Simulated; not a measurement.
Records of electronic-structure calculations.

BeSe (model cell, started as wurtzite): the cell at rest. It takes space group P6_3mc (No. 186, hexagonal). Conventional cell: a = 3.616 Å, b = 3.616 Å, c = 5.962 Å, α = 90.00°, β = 90.00°, γ = 120.00°. Be has 4 Se at 2.22 to 2.23 Å nearest. Se has 4 Be at 2.22 to 2.23 Å nearest. Farther neighbours and most contacts between anions are not listed. The calculation used DFT PBEsol, scalar-relativistic, plane waves, PAW, with cutoff 420 eV, 6×6×4 k-mesh, fixed occupations in one of its runs. The space group after relaxation (within 0.01 Å) is P6_3mc, the lattice constant a is 3.616 Å and the lattice constant b is 3.616 Å. The lattice constant c is 5.962 Å and the volume per atom is 16.9 Å³. The gap on the k-mesh is 3.09 eV. It took 4 runs, 9.4 s in all on 4 threads of Arm Neoverse V2, shared host (the runs of this entry). The largest force component left is 0.065 meV/Å and the pressure is -0.001 GPa, within the tolerances set. The cell now holds 16.88 Å³/atom. The relaxation keeps the symmetry of its start, so it says nothing on stability against lower symmetry. The structure was built from a prototype and need not be the compound's stable phase. The starting cell was built on a prototype and not taken from a measurement, so the phase need not exist.

```xyz
4
Lattice="3.6165 0.0000 0.0000 -1.8082 3.1320 0.0000 0.0000 0.0000 5.9620" Properties=species:S:1:pos:R:3 pbc="T T T"
Be    0.0000    2.0880    0.0033
Be    1.8082    1.0440    2.9844
Se    0.0000    2.0880    2.2324
Se    1.8082    1.0440    5.2134
```

[Logs are printed without paths, hosts, clocks, repeated set-up lines and the standing remarks that a program may print on its own settings, such as how far it seeks lower states.]

[Hosts, paths, dates, database ids (printed as entryN), source tags and the programs' standing remarks are cut or masked in the printed files.]
